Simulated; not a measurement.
# Band gap of NiS2 (pentagonal sheet) from density functionals to GW, part 2 of 2

Aim: the gap of NiS2 (pentagonal sheet) at several levels of theory on one structure, with the time that each takes.

Density functionals, hybrids and G0W0, plane waves, PAW. Known limits of the many-body steps: finite bands, screening cutoff and k mesh; no spin-orbit coupling in G0W0; no spin polarisation; screening cutoff under 40 eV in some runs; crude mesh.

So far. Step 5 (PBE0 on the 2×2×1 mesh): Over mesh and listed points the gap is 3.192 eV, from k = (0.300, 0.000, 0.000) to k = (0.500, 0.500, 0.000). The least direct gap found is 3.401 eV, at k = (0.300, 0.000, 0.000). On the 2×2×1 mesh alone the same run gives 3.311 eV, so that mesh misses an edge of PBE0: 3.311 − 3.192 = +0.119 eV. PBE0 against HSE06: 3.192 − 2.460 = +0.732 eV, with the same mesh, files and cutoff, and both edges at the same k points.

In doubt: masses and optical values from hybrid runs of this build are listed as unsure, which bears on the screening that GW takes from such a start; one-shot GW on d or f shells is unsure (steps 6, 7), so the values of those runs are not to be relied on.

## Step 7: G0W0@HSE06, 4×4×1 mesh, 392 empty bands, screening to 39 eV

This step: G0W0 on HSE06, plane waves, PAW.

input.yaml reads:

```yaml
crystal:
  lattice:
    - [5.2194619928, 0.0, 0.0]
    - [0.0, 5.3295523512, 0.0]
    - [0.0, 0.0, 25.5]
  atoms:
    - { symbol: Ni, position: [0.0, 0.0, 0.5] }
    - { symbol: Ni, position: [0.5, 0.5, 0.5] }
    - { symbol: S, position: [0.1173714194, 0.3756028485, 0.4774467022] }
    - { symbol: S, position: [0.8826285806, 0.6243971515, 0.5225532978] }
    - { symbol: S, position: [0.3826285806, 0.8756028485, 0.4774467022] }
    - { symbol: S, position: [0.6173714194, 0.1243971515, 0.5225532978] }
  periodic: [true, true, false]
kpoints:
  mp_grid: { grid: [4, 4, 1] }
hamiltonian:
  xc: hse06
scf:
  occupations: { method: fixed }
gw:
  n_empty_bands: 392
  ecut_chi: 39.0
  qp_bands: [v2, c2]
  qp_kpoints: band_edges
  screening: { model: contour_deformation }
```

On the command line:

```console
$ dft run input.yaml --threads 8 --pin off --max-ram 17510MiB --backend cpu --events-out ev --progress --plain --runs-dir out
```

Numbers of over 12 decimals in the logs are rounded to 6 here.

The program printed:

```text
[...]
Crystal: 6 atoms, lattice volume = 709.344 Å³
Basis set: ecut = 420 eV, 13853 PW (Γ)
Bands: 36, of which v1, the nominal top of the filled ones, is band 30 counted from 1 (29 counted from 0)
Symmetry: 4 space group operations
[...]
k-points: 9 of 16
[...]
SCF iter   1: F=—  HF=-15289.251467 eV  |F-HF|=—  |Δ(HF+E_count)|=         —  Δρ=2.91e-3  dr2=2.17e-2  ethr=1.77e-3  ⟨swp⟩=11.4  Hψ=1855  notcnv=0
[...]
1    31     -3.5866   -21.6549    -2.9516   -25.9922  0.7400    -2.1471    -2.2008  root
     1    32     -3.2468   -15.4008    -2.9784   -19.5158  0.7612    -2.0769    -2.1102  root
[...]
8    29     -7.0880   -18.1251     2.2332   -15.8713  0.7582    -7.1086    -7.1086  root
     8    30     -7.0880   -18.1251     2.2332   -15.8713  0.7582    -7.1086    -7.1086  root
     8    31     -3.8633   -23.5396    -2.9948   -28.0488  0.7384    -2.2874    -2.3489  root
     8    32     -3.8633   -23.5396    -2.9948   -28.0488  0.7384    -2.2874    -2.3489  root
[key lines of the parts left out:]
Free energy (F): -15287.988025 eV
Fermi energy:    -6.334129 eV
```

It took 11 min on 8 threads of Intel Xeon 6975P-C (Granite Rapids), shared host; peak memory 16 GiB.

Numbers from this step:

* bands summed: 422
* plane waves in the screening matrix: 405
* G0W0 gap over the corrected points: 3.912 eV
* k of the valence top: 0.25, 0, 0
* k of the conduction bottom: -0.5, -0.5, 0
* starting gap on the mesh: 2.471 eV
* Z at the valence top: 0.7388
* Z at the conduction bottom: 0.7384
* least direct G0W0 gap over the corrected points: 3.972 eV

Over all 9 irreducible mesh points the G0W0 gap is 3.912 eV, from k = (0.250, 0.000, 0.000) to k = (-0.500, -0.500, 0.000). The HSE06 gap of this run on the mesh is 2.471 eV. The two states that bound the G0W0 gap lie that far apart at the start, so the correction of the gap is 3.912 − 2.471 = +1.441 eV. G0W0@HSE06 against G0W0@PBE with 422 bands (a further run, in the table below): 3.912 − 2.154 = +1.758 eV. Mesh, set of files and cutoffs are the same, but the valence top lies at another k point, so this need not be the shift of one pair of states.

## Step 8: Gap and time by level

Each gap is the least one over the points named; times are wall times on shared hosts, not benchmarks. A G0W0 time includes the run's own self-consistent start. Runs with listed points see these and the mesh alone, so an edge that moves elsewhere is missed. Rows marked * are further runs, not shown as steps, whose inputs differ from the G0W0 step on the same start in the columns given; solver thresholds can differ too. Symmetry makes (0.500, 0.500, 0.000) and (-0.500, -0.500, 0.000) one point.

```tsv
level	mesh	files, cutoff	bands summed, screening	points	gap (eV)	valence top	conduction bottom	least direct gap (eV)	time
PBE	4×4×1	soft_2 PAW, 420 eV	-	mesh and path	0.814	Γ	(0.500, 0.500, 0.000)	1.214	5 s
PBE+SOC	4×4×1	soft_2 PAW, 420 eV	-	mesh and path	0.800	Γ	(0.500, 0.500, 0.000)	1.211	39 s
HSE06	2×2×1	soft_2 PAW, 420 eV	-	mesh and listed points	2.460	(0.300, 0.000, 0.000)	(0.500, 0.500, 0.000)	2.680	39 s
PBE0	2×2×1	soft_2 PAW, 420 eV	-	mesh and listed points	3.192	(0.300, 0.000, 0.000)	(0.500, 0.500, 0.000)	3.401	72 s
G0W0@PBE*	4×4×1	soft_2 PAW, 420 eV	168, 19.5 eV	all 9 irreducible mesh points	2.512	(0.250, 0.000, 0.000)	(-0.500, -0.500, 0.000)	2.753	25 s
G0W0@PBE*	4×4×1	soft_2 PAW, 420 eV	422, 39 eV	all 9 irreducible mesh points	2.154	Γ	(-0.500, -0.500, 0.000)	2.398	1.8 min
G0W0@PBE	4×4×1	soft_2 PAW, 420 eV	874, 65 eV	all 9 irreducible mesh points	1.928	Γ	(-0.500, -0.500, 0.000)	2.205	4.3 min
G0W0@PBE*	4×4×1	soft_2 PAW, 420 eV	1580, 97.5 eV	all 9 irreducible mesh points	1.802	Γ	(-0.500, -0.500, 0.000)	2.114	22 min
G0W0@PBE*	2×2×1	soft_2 PAW, 420 eV	422, 39 eV	all 4 irreducible mesh points	2.095	Γ	(-0.500, -0.500, 0.000)	2.347	17 s
G0W0@HSE06	4×4×1	soft_2 PAW, 420 eV	422, 39 eV	all 9 irreducible mesh points	3.912	(0.250, 0.000, 0.000)	(-0.500, -0.500, 0.000)	3.972	11 min
```

## Step 9: What came out

```yaml
pbe_over_mesh_and_path: 0.814 eV
pbe_soc_over_mesh_and_path: 0.800 eV
hse06_over_mesh_and_listed_points: 2.460 eV
pbe0_over_mesh_and_listed_points: 3.192 eV
g0w0_pbe_874_bands_4x4x1_over_all_9_irreducible_mesh_points: 1.928 eV
g0w0_hse06_over_all_9_irreducible_mesh_points: 3.912 eV
known_limits: finite bands, screening cutoff and k mesh; no spin-orbit coupling in G0W0; no spin polarisation; screening cutoff under 40 eV in some runs; crude mesh
```

What this shows: The rows run from 0.800 eV (PBE+SOC) to 3.912 eV (G0W0@HSE06). They differ in mesh, bands and screening cutoff of G0W0 and the points over which the gap was sought as well as in level, so only pairs that share these are like for like. PBE+SOC against PBE: 0.800 − 0.814 = −0.014 eV, with the same mesh, set of files (read in its fully relativistic form for the spin-orbit run) and cutoff, and both edges at the same k points. PBE0 against HSE06: 3.192 − 2.460 = +0.732 eV, with the same mesh, files and cutoff, and both edges at the same k points. G0W0@PBE (874 bands, 4×4×1) moves the gap of its own start on the mesh by 1.928 − 0.814 = +1.114 eV, between the same two levels. Both edges that PBE shows over mesh and path lie at k points where levels were corrected. Levels at other points were not corrected, so a lower G0W0 gap elsewhere in the zone is not ruled out. G0W0@HSE06 moves the gap of its own start on the mesh by 3.912 − 2.471 = +1.441 eV, between the same two levels. Over mesh and listed points, HSE06 puts the valence top at k = (0.300, 0.000, 0.000), where no G0W0 correction was computed. The G0W0 gap over the whole zone is therefore not known from this run; at its settings it can only be equal to or under the 3.912 eV found, and no correction is carried over from another point. For the start itself the gap is 2.460 eV over mesh and listed points and 2.471 eV on the mesh of the G0W0 run, in runs that differ in mesh (2×2×1 and 4×4×1). What spin-orbit coupling does to the G0W0 levels was not computed, so no sum with the G0W0 gap is formed. For G0W0@PBE: from 168 bands and 19.5 eV to 1580 bands and 97.5 eV the gap moves by 1.802 − 2.512 = −0.710 eV (rung by rung 2.512, 2.154, 1.928, 1.802 eV); bands and screening cutoff rise together, so their parts are not told apart. The states that bound the gap change along the series, so no limit is drawn and it is not known. The other G0W0 rows are shown at one basis each (422 bands), so their distance from the limit is not known here. With the 2×2×1 mesh in place of the 4×4×1 mesh and all else as in the G0W0@PBE row with 422 bands, the gap differs by 2.095 − 2.154 = −0.059 eV, and that of the start by 0.799 − 0.814 = −0.015 eV. For G0W0@PBE (874 bands, 4×4×1): the program marks 8 of the 36 corrected levels as in doubt (Z under floor), neither edge state among them. The G0W0 runs are scalar-relativistic. The runs have no spin polarisation, and the cell holds Ni; whether a magnetic state lies lower is not shown here. Where d states form a band edge, one-shot GW is known to depend on its start; the orbital character of the edges was not analysed here. G0W0 is shown with one set of atomic data (soft_2 PAW), so the error from the files is not known here. A screening cutoff under 40 eV is crude: G0W0@HSE06 with 422 bands at 39 eV, G0W0@PBE with 168 bands at 19.5 eV and G0W0@PBE with 422 bands at 39 eV. The 2×2×1 mesh is crude for this cell: the images of its supercell lie only 10 Å apart.

[Paths, hosts, dates, memory and timing lines, banners, echoed tables and standing remarks are left out of the program output.]

[Logs are printed without paths, hosts, clocks, repeated set-up lines and the standing remarks that a program may print on its own settings, such as how far it seeks lower states.]

[Runs of the session that timed out or met a known fault of the program may be left out.]

[Cells called generated may have been cut or substituted from an entry of the Crystallography Open Database or the Materials Project.]

[Hosts, paths, dates, database ids (printed as entryN), source tags and the programs' standing remarks are cut or masked in the printed files.]
